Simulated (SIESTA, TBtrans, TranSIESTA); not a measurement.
# Transport through 7 atomic layers of InP(001), P-terminated, between Au(100) leads (relaxed at zero bias, lead layers held), part 3 of 4

Aim: how much does the transmission of 7 atomic layers of InP(001), P-terminated, between Au(100) leads (relaxed at zero bias, lead layers held) hang on the level of theory, and what does each level cost? The current runs along the third cell vector; the first and last atoms are layers of the leads.

SIESTA 5.4.2, TranSIESTA 5.4.2 and TBtrans 5.4.2; PBE, numerical atomic orbitals (DZP), PseudoDojo norm-conserving files converted to PSML; other levels are named step by step (the session's first sound run).

So far, conductance (G₀): step 5 (T(E) at 0 V) 0.120. Also open channels of the lead: step 5 1.92.

### 6. The junction at zero bias, case periodic cell

This step: PBE, numerical atomic orbitals (DZP), PseudoDojo norm-conserving files converted to PSML; periodic run of the junction (SIESTA 5.4.2).

Changed here: periodic cell. A periodic run needs no contour and no self-energies in its cycle; at zero bias it agrees with the open one where the leads screen well.

DEV.fdf reads:

```
SystemLabel DEV
NumberOfAtoms 33
NumberOfSpecies 3
%block ChemicalSpeciesLabel
  1 79 Au
  2 15 P
  3 49 In
%endblock ChemicalSpeciesLabel
LatticeConstant 1.0 Ang
%block LatticeVectors
  4.170000 0.000000 0.000000
  0.000000 4.170000 0.000000
  0.000000 0.000000 36.839591
%endblock LatticeVectors
AtomicCoordinatesFormat Ang
%block AtomicCoordinatesAndAtomicSpecies
  0.000000 0.000000 1.042500 1
  2.085000 2.085000 1.042500 1
  2.085000 0.000000 3.127500 1
  0.000000 2.085000 3.127500 1
  0.000000 0.000000 5.212500 1
  2.085000 2.085000 5.212500 1
  2.085000 0.000000 7.297500 1
  0.000000 2.085000 7.297500 1
  -0.000000 0.000000 9.311403 1
  2.085000 2.085000 9.301839 1
  2.085000 0.000000 11.225541 1
  0.000000 2.085000 11.557157 1
  -0.000000 0.000000 12.899249 2
  2.085000 -0.000000 14.437961 3
  2.085000 2.085000 15.905772 2
  0.000000 2.085000 17.377330 3
  0.000000 -0.000000 18.848939 2
  2.085000 0.000000 20.317420 3
  2.085000 2.085000 21.859043 2
  2.085000 -0.000000 23.540059 1
  -0.000000 2.085000 23.205495 1
  0.000000 -0.000000 25.476855 1
  2.085000 2.085000 25.468708 1
  2.085000 -0.000000 27.501664 1
  0.000000 2.085000 27.511521 1
  0.000000 0.000000 29.542091 1
  2.085000 2.085000 29.542091 1
  2.085000 0.000000 31.627091 1
  0.000000 2.085000 31.627091 1
  0.000000 0.000000 33.712091 1
  2.085000 2.085000 33.712091 1
  2.085000 0.000000 35.797091 1
  0.000000 2.085000 35.797091 1
%endblock AtomicCoordinatesAndAtomicSpecies
XC.Functional GGA
XC.Authors PBE
PAO.BasisSize DZP
PAO.EnergyShift 0.01 Ry
PAO.SplitNorm 0.15
Mesh.Cutoff 300 Ry
ElectronicTemperature 300 K
Spin non-polarized
MaxSCFIterations 200
SCF.MustConverge true
SCF.DM.Tolerance 0.0001
SCF.H.Tolerance 0.001 eV
SCF.Mixer.Method Pulay
SCF.Mixer.Weight 0.05
SCF.Mixer.History 10
WriteMullikenPop 1
%block kgrid.MonkhorstPack
  6 0 0 0.0
  0 6 0 0.0
  0 0 2 0.0
%endblock kgrid.MonkhorstPack
%block TS.Elecs
  Left
  Right
%endblock TS.Elecs
%block TS.Elec.Left
  HS ELEC.TSHS
  DM-init bulk
  chemical-potential Left
  semi-inf-direction -A3
  electrode-position 1
  bulk true
  Eta 0.0001 eV
  Out-of-core true
  tbt.Out-of-core false
%endblock TS.Elec.Left
%block TS.Elec.Right
  HS ELEC.TSHS
  DM-init bulk
  chemical-potential Right
  semi-inf-direction +A3
  electrode-position end -1
  bulk true
  Eta 0.0001 eV
  Out-of-core true
  tbt.Out-of-core false
%endblock TS.Elec.Right
%block TS.ChemPots
  Left
  Right
%endblock TS.ChemPots
%block TS.ChemPot.Left
  mu V/2
  contour.eq
    begin
      C-Left
      T-Left
    end
%endblock TS.ChemPot.Left
%block TS.Contour.C-Left
  part circle
  from -130.0 eV + V/2 to -10 kT + V/2
  points 40
  method g-legendre
%endblock TS.Contour.C-Left
%block TS.Contour.T-Left
  part tail
  from prev to inf
  points 10
  method g-fermi
%endblock TS.Contour.T-Left
%block TS.ChemPot.Right
  mu -V/2
  contour.eq
    begin
      C-Right
      T-Right
    end
%endblock TS.ChemPot.Right
%block TS.Contour.C-Right
  part circle
  from -130.0 eV - V/2 to -10 kT - V/2
  points 40
  method g-legendre
%endblock TS.Contour.C-Right
%block TS.Contour.T-Right
  part tail
  from prev to inf
  points 10
  method g-fermi
%endblock TS.Contour.T-Right
TS.Elecs.Neglect.Principal true
TS.Contours.Eq.Pole 2.5 eV
%block TS.Contours.nEq
  neq
%endblock TS.Contours.nEq
%block TS.Contour.nEq.neq
  part line
  from -|V|/2 - 5 kT to |V|/2 + 5 kT
  delta 0.02 eV
  method mid-rule
%endblock TS.Contour.nEq.neq
Diag.ParallelOverK true
SaveElectrostaticPotential true
DM.UseSaveDM true
SolutionMethod diagon
TS.HS.Save true
```

Started as:

```bash
OMP_NUM_THREADS=1 mpirun -n 4 siesta DEV.fdf > periodic.scf0.out
```

The log of the run:

```text
[...]
initatomlists: Number of atoms, orbitals, and projectors:     33   600   776
siesta: k-grid: Number of k-points = 46
Attempting to read DM from file... Failed...
InitMesh: MESH = 48 x 48 x 384 = 884736
[...]
iscf     Eharris(eV)        E_KS(eV)     FreeEng(eV)     dDmax    Ef(eV) dHmax(eV)
[...]
scf:   26  -110993.636363  -110993.636365  -110993.661240  0.000136 -2.082759  0.001659
   scf:   27  -110993.636364  -110993.636365  -110993.661241  0.000021 -2.082846  0.001307
   scf:   28  -110993.636364  -110993.636364  -110993.661241  0.000013 -2.082848  0.001139
   scf:   29  -110993.636363  -110993.636364  -110993.661241  0.000024 -2.082902  0.000788
[...]
SCF Convergence by DM+H criterion
max |DM_out - DM_in|         :     0.0000237010
max |H_out - H_in|      (eV) :     0.0007884232
SCF cycle converged after 29 iterations
siesta:         Total = -110993.636364
siesta:         Fermi =      -2.082902
Job completed
```

Wall time 5.5 min (4 MPI ranks of Arm Neoverse V2, shared host); peak memory 1.4 GiB.

Counted from each run's Fermi level, the end layer's on-site energies lie 0.028 eV from those of the bulk electrode, a small step on average.

### 7. T(E) at 0 V, case periodic cell

This step: PBE, numerical atomic orbitals (DZP), PseudoDojo norm-conserving files converted to PSML; Hamiltonian of the periodic cell between leads' self-energies (TBtrans 5.4.2).

TBT.fdf reads:

```
TS.Voltage 0 eV
TBT.HS DEV.TSHS
%block TBT.k
  12 0 0 0.0
  0 12 0 0.0
  0 0 1 0.0
%endblock TBT.k
%block TBT.Contour.line
  from -0.62 eV to 0.62 eV
  delta 0.04 eV
  method mid-rule
%endblock TBT.Contour.line
TBT.T.Bulk true
TBT.DOS.Gf true
TBT.T.Eig 0
TBT.Elecs.Eta 0.0001 eV
%include DEV.fdf
```

Started as:

```bash
OMP_NUM_THREADS=1 mpirun -n 4 tbtrans TBT.fdf > periodic.tbt0.out
```

The log of the run:

```text
[set-up: chosen lines alone; mixer, timer, moment and ruler lines and repeats of a warning are left out throughout]
                           *  WELCOME TO TBtrans  *
reinit: Reading from file TBT.fdf
reinit: System Label: DEV
tbt: Number of transport k-points = 74
tbt: Electronic temperature (reference)             =  300.0000 K
tbt: No applied bias
tbt:           >> Electrodes <<
tbt: >> Left
tbt:   Chemical shift                               =    0.000000 eV
tbt:   Electronic temperature                       =  300.000000 K
[...]
tbt:   Electronic temperature                       =  300.000000 K
tbt:   Electrode self-energy imaginary Eta          =  0.1000E-03 eV
ts:              >> TBtrans contour <<
 Left principal cell is perfect!
 Right principal cell is perfect!
Region (17): [A]-device
  [ 9 -- 25 ]
  [ 1 -- 8 ]
  [ 9 -- 14 ]
  [ 26 -- 33 ]
  [ 19 -- 25 ]
Region (4): [TRI] device region
tbt: [memory] sum of electrode and sparse: 10.231 MB
tbt: Estimated file size of DEV.TBT.nc: 5.286 MB
[...]
Currents (ensure entire Fermi function window):
Left -> Right, V [V] / I [A]:  0.00000     V /  0.00000     A
Left -> Right, V [V] / P [W]:  0.00000     V /  0.00000     W
```

Wall time 3.7 min (4 MPI ranks); peak memory 0.22 GiB.

One spin. Transmission against energy, zero at the Fermi level:

energy (eV), transmission and a bar from the least value:
```
   -0.600      0.094 
   -0.560      0.103 ###
   -0.520      0.103 ###
   -0.480      0.105 ###
   -0.440      0.110 #####
   -0.400      0.120 #######
   -0.360      0.126 #########
   -0.320      0.131 ###########
   -0.280      0.132 ###########
   -0.240      0.136 ############
   -0.200      0.140 #############
   -0.160      0.122 ########
   -0.120      0.116 ######
   -0.080      0.117 #######
   -0.040      0.118 #######
    0.000      0.127 ##########
    0.040      0.132 ###########
    0.080      0.129 ##########
    0.120      0.129 ##########
    0.160      0.142 ##############
    0.200      0.155 ##################
    0.240      0.153 #################
    0.280      0.167 #####################
    0.320      0.174 #######################
    0.360      0.172 #######################
    0.400      0.172 ######################
    0.440      0.174 #######################
    0.480      0.177 ########################
    0.520      0.182 ##########################
    0.560      0.189 ############################
    0.600      0.198 ##############################
```

The conductance is 0.126 G0, 4.8 % over that of the case PBE, DZP. Per area that is a resistance of 0.0179 Ω µm², or 16.7 fΩ m² once the contact resistance of the lead's 1.916 channels (thermal mean) is taken off.

### 8. Self-consistent junction, 0 V, case basis SZP, periodic cell

This step: PBE, numerical atomic orbitals (SZP), PseudoDojo norm-conserving files converted to PSML; periodic run of the junction (SIESTA 5.4.2).

Changed here: basis SZP, periodic cell. A smaller basis is cheaper as a rule and a larger one more complete; the conductance shows what that is worth. The electrode was run again at this level first.

DEV.fdf, as its differences from that of step 6:

```diff
@@ -52,3 +52,3 @@
 XC.Authors PBE
-PAO.BasisSize DZP
+PAO.BasisSize SZP
 PAO.EnergyShift 0.01 Ry
```

Started as:

```bash
OMP_NUM_THREADS=1 mpirun -n 4 siesta DEV.fdf > szp.scf0.out
```

The log of the run:

```text
[...]
initatomlists: Number of atoms, orbitals, and projectors:     33   416   776
siesta: k-grid: Number of k-points = 46
Attempting to read DM from file... Failed...
InitMesh: MESH = 48 x 48 x 384 = 884736
[...]
iscf     Eharris(eV)        E_KS(eV)     FreeEng(eV)     dDmax    Ef(eV) dHmax(eV)
[...]
scf:   26  -110980.627018  -110980.627018  -110980.653035  0.000133 -2.071781  0.002346
   scf:   27  -110980.627018  -110980.627018  -110980.653036  0.000033 -2.071806  0.002049
   scf:   28  -110980.627014  -110980.627016  -110980.653036  0.000037 -2.071871  0.001522
   scf:   29  -110980.627015  -110980.627016  -110980.653036  0.000027 -2.071893  0.000644
[...]
SCF Convergence by DM+H criterion
max |DM_out - DM_in|         :     0.0000274398
max |H_out - H_in|      (eV) :     0.0006442481
SCF cycle converged after 29 iterations
siesta:         Total = -110980.627016
siesta:         Fermi =      -2.071893
Job completed
```

The job ended after 2.3 min (4 MPI ranks; peak memory 1.2 GiB).

Counted from each run's Fermi level, the end layer's on-site energies lie 0.031 eV from those of the bulk electrode, a small step on average. The largest force on an atom between the electrode layers is 0.53 eV/Å.

### 9. T(E) at 0 V, case basis SZP, periodic cell

This step: PBE, numerical atomic orbitals (SZP), PseudoDojo norm-conserving files converted to PSML; Hamiltonian of the periodic cell between leads' self-energies (TBtrans 5.4.2).

TBT.fdf is that of step 7.

Started as:

```bash
OMP_NUM_THREADS=1 mpirun -n 4 tbtrans TBT.fdf > szp.tbt0.out
```

The log of the run:

```text
[set-up: chosen lines alone; mixer, timer, moment and ruler lines and repeats of a warning are left out throughout]
                           *  WELCOME TO TBtrans  *
reinit: Reading from file TBT.fdf
reinit: System Label: DEV
tbt: Number of transport k-points = 74
tbt: Electronic temperature (reference)             =  300.0000 K
tbt: No applied bias
tbt:           >> Electrodes <<
tbt: >> Left
tbt:   Chemical shift                               =    0.000000 eV
tbt:   Electronic temperature                       =  300.000000 K
[...]
tbt:   Electronic temperature                       =  300.000000 K
tbt:   Electrode self-energy imaginary Eta          =  0.1000E-03 eV
ts:              >> TBtrans contour <<
 Left principal cell is perfect!
 Right principal cell is perfect!
Region (17): [A]-device
  [ 9 -- 25 ]
  [ 1 -- 8 ]
  [ 9 -- 14 ]
  [ 26 -- 33 ]
  [ 19 -- 25 ]
Region (4): [TRI] device region
tbt: [memory] sum of electrode and sparse: 6.103 MB
tbt: Estimated file size of DEV.TBT.nc: 3.675 MB
[...]
Currents (ensure entire Fermi function window):
Left -> Right, V [V] / I [A]:  0.00000     V /  0.00000     A
Left -> Right, V [V] / P [W]:  0.00000     V /  0.00000     W
```

Elapsed: 75 s, on 4 MPI ranks; peak memory 0.2 GiB.

One spin. Transmission against energy, zero at the Fermi level:

```tsv
energy (eV)	transmission
-0.600	0.0968
-0.560	0.0961
-0.480	0.104
-0.440	0.113
-0.360	0.124
-0.320	0.123
-0.240	0.130
-0.200	0.110
-0.160	0.103
-0.080	0.102
-0.040	0.108
0.000	0.115
0.040	0.111
0.080	0.109
0.160	0.129
0.200	0.127
0.240	0.132
0.320	0.142
0.360	0.141
0.440	0.144
0.480	0.146
0.560	0.156
0.600	0.163
```

The conductance is 0.111 G0, 7.5 % under that of the case PBE, DZP. Per area that is a resistance of 0.0202 Ω µm², or 19.1 fΩ m² once the contact resistance of the lead's 1.885 channels (thermal mean) is taken off.

### 10. Self-consistent junction, 0 V, case functional LDA, periodic cell

This step: LDA, numerical atomic orbitals (DZP), PseudoDojo norm-conserving files converted to PSML; periodic run of the junction (SIESTA 5.4.2).

Changed here: functional LDA, periodic cell. The functional moves the levels of the channel against the Fermi level. The electrode was run again at this level first.

DEV.fdf, as its differences from that of step 8:

```diff
@@ -50,5 +50,5 @@
 %endblock AtomicCoordinatesAndAtomicSpecies
-XC.Functional GGA
-XC.Authors PBE
-PAO.BasisSize SZP
+XC.Functional LDA
+XC.Authors PW92
+PAO.BasisSize DZP
 PAO.EnergyShift 0.01 Ry
```

Started as:

```bash
OMP_NUM_THREADS=1 mpirun -n 4 siesta DEV.fdf > lda.scf0.out
```

The log of the run:

```text
[...]
initatomlists: Number of atoms, orbitals, and projectors:     33   600   776
siesta: k-grid: Number of k-points = 46
Attempting to read DM from file... Failed...
InitMesh: MESH = 48 x 48 x 384 = 884736
[...]
iscf     Eharris(eV)        E_KS(eV)     FreeEng(eV)     dDmax    Ef(eV) dHmax(eV)
[...]
scf:   25  -110521.680770  -110521.680771  -110521.705666  0.000105 -2.463464  0.003027
   scf:   26  -110521.680771  -110521.680771  -110521.705666  0.000070 -2.463492  0.001608
   scf:   27  -110521.680770  -110521.680770  -110521.705666  0.000024 -2.463639  0.001054
   scf:   28  -110521.680769  -110521.680770  -110521.705666  0.000032 -2.463787  0.000686
[...]
SCF Convergence by DM+H criterion
max |DM_out - DM_in|         :     0.0000324039
max |H_out - H_in|      (eV) :     0.0006856525
SCF cycle converged after 28 iterations
siesta:         Total = -110521.680770
siesta:         Fermi =      -2.463787
Job completed
```

Elapsed: 5.3 min, on 4 MPI ranks; peak memory 1.4 GiB.

Counted from each run's Fermi level, the end layer's on-site energies lie 0.029 eV from those of the bulk electrode, a small step on average. The largest force on an atom between the electrode layers is 0.41 eV/Å.

### 11. Transmission at zero bias, case functional LDA, periodic cell

This step: LDA, numerical atomic orbitals (DZP), PseudoDojo norm-conserving files converted to PSML; Hamiltonian of the periodic cell between leads' self-energies (TBtrans 5.4.2).

TBT.fdf is that of step 9.

Started as:

```bash
OMP_NUM_THREADS=1 mpirun -n 4 tbtrans TBT.fdf > lda.tbt0.out
```

The log of the run:

```text
[set-up: chosen lines alone; mixer, timer, moment and ruler lines and repeats of a warning are left out throughout]
                           *  WELCOME TO TBtrans  *
reinit: Reading from file TBT.fdf
reinit: System Label: DEV
tbt: Number of transport k-points = 74
tbt: Electronic temperature (reference)             =  300.0000 K
tbt: No applied bias
tbt:           >> Electrodes <<
tbt: >> Left
tbt:   Chemical shift                               =    0.000000 eV
tbt:   Electronic temperature                       =  300.000000 K
[...]
tbt:   Electronic temperature                       =  300.000000 K
tbt:   Electrode self-energy imaginary Eta          =  0.1000E-03 eV
ts:              >> TBtrans contour <<
 Left principal cell is perfect!
 Right principal cell is perfect!
Region (17): [A]-device
  [ 9 -- 25 ]
  [ 1 -- 8 ]
  [ 9 -- 14 ]
  [ 26 -- 33 ]
  [ 20 -- 25 ]
Region (4): [TRI] device region
tbt: [memory] sum of electrode and sparse: 10.105 MB
tbt: Estimated file size of DEV.TBT.nc: 5.286 MB
[...]
Currents (ensure entire Fermi function window):
Left -> Right, V [V] / I [A]:  0.00000     V /  0.00000     A
Left -> Right, V [V] / P [W]:  0.00000     V /  0.00000     W
```

Wall time 3.8 min (4 MPI ranks); peak memory 0.22 GiB.

One spin. Table of transmission by energy, zero at the Fermi level:

energy (eV), transmission and a bar from the least value:
```
   -0.600      0.102 
   -0.560      0.112 ##
   -0.520      0.114 ###
   -0.480      0.117 ###
   -0.440      0.124 #####
   -0.400      0.132 #######
   -0.360      0.140 ########
   -0.320      0.147 ##########
   -0.280      0.151 ###########
   -0.240      0.154 ############
   -0.200      0.161 #############
   -0.160      0.155 ############
   -0.120      0.148 ##########
   -0.080      0.145 ##########
   -0.040      0.144 #########
    0.000      0.146 ##########
    0.040      0.161 #############
    0.080      0.162 #############
    0.120      0.159 #############
    0.160      0.162 #############
    0.200      0.181 ##################
    0.240      0.188 ###################
    0.280      0.193 ####################
    0.320      0.212 ########################
    0.360      0.215 #########################
    0.400      0.212 #########################
    0.440      0.212 #########################
    0.480      0.215 #########################
    0.520      0.221 ###########################
    0.560      0.229 ############################
    0.600      0.237 ##############################
```

The conductance is 0.150 G0, 25 % over that of the case PBE, DZP. Per area that is a resistance of 0.0149 Ω µm², or 13.7 fΩ m² once the contact resistance of the lead's 1.908 channels (thermal mean) is taken off.

### 12. Self-consistent junction, 0 V

This step: PBE, numerical atomic orbitals (DZP), PseudoDojo norm-conserving files converted to PSML; periodic run of the junction (SIESTA 5.4.2).

 The transverse mesh named in this case acts in the transmission step alone.

DEV.fdf, as its differences from that of step 10:

```diff
@@ -50,4 +50,4 @@
 %endblock AtomicCoordinatesAndAtomicSpecies
-XC.Functional LDA
-XC.Authors PW92
+XC.Functional GGA
+XC.Authors PBE
 PAO.BasisSize DZP
```

Started as:

```bash
OMP_NUM_THREADS=1 mpirun -n 4 siesta DEV.fdf > dense.scf0.out
```

The log of the run:

```text
[...]
initatomlists: Number of atoms, orbitals, and projectors:     33   600   776
siesta: k-grid: Number of k-points = 46
Attempting to read DM from file... Failed...
InitMesh: MESH = 48 x 48 x 384 = 884736
[...]
iscf     Eharris(eV)        E_KS(eV)     FreeEng(eV)     dDmax    Ef(eV) dHmax(eV)
[...]
scf:   26  -110993.636363  -110993.636365  -110993.661240  0.000136 -2.082759  0.001659
   scf:   27  -110993.636364  -110993.636365  -110993.661241  0.000021 -2.082846  0.001307
   scf:   28  -110993.636364  -110993.636364  -110993.661241  0.000013 -2.082848  0.001139
   scf:   29  -110993.636363  -110993.636364  -110993.661241  0.000024 -2.082902  0.000788
[...]
SCF Convergence by DM+H criterion
max |DM_out - DM_in|         :     0.0000237010
max |H_out - H_in|      (eV) :     0.0007884232
SCF cycle converged after 29 iterations
siesta:         Total = -110993.636364
siesta:         Fermi =      -2.082902
Job completed
```

Elapsed: 5.8 min, on 4 MPI ranks; peak memory 1.4 GiB.

Counted from each run's Fermi level, the end layer's on-site energies lie 0.028 eV from those of the bulk electrode, a small step on average.

[end of part 3 of 4]

[Logs are printed without paths, hosts, clocks, repeated set-up lines and the standing remarks that a program may print on its own settings, such as how far it seeks lower states.]

[Hosts, paths, dates, database ids (printed as entryN), source tags and the programs' standing remarks are cut or masked in the printed files.]

[The hand estimate by Mott's formula is printed only where it lies within 25 % of the full integral.]
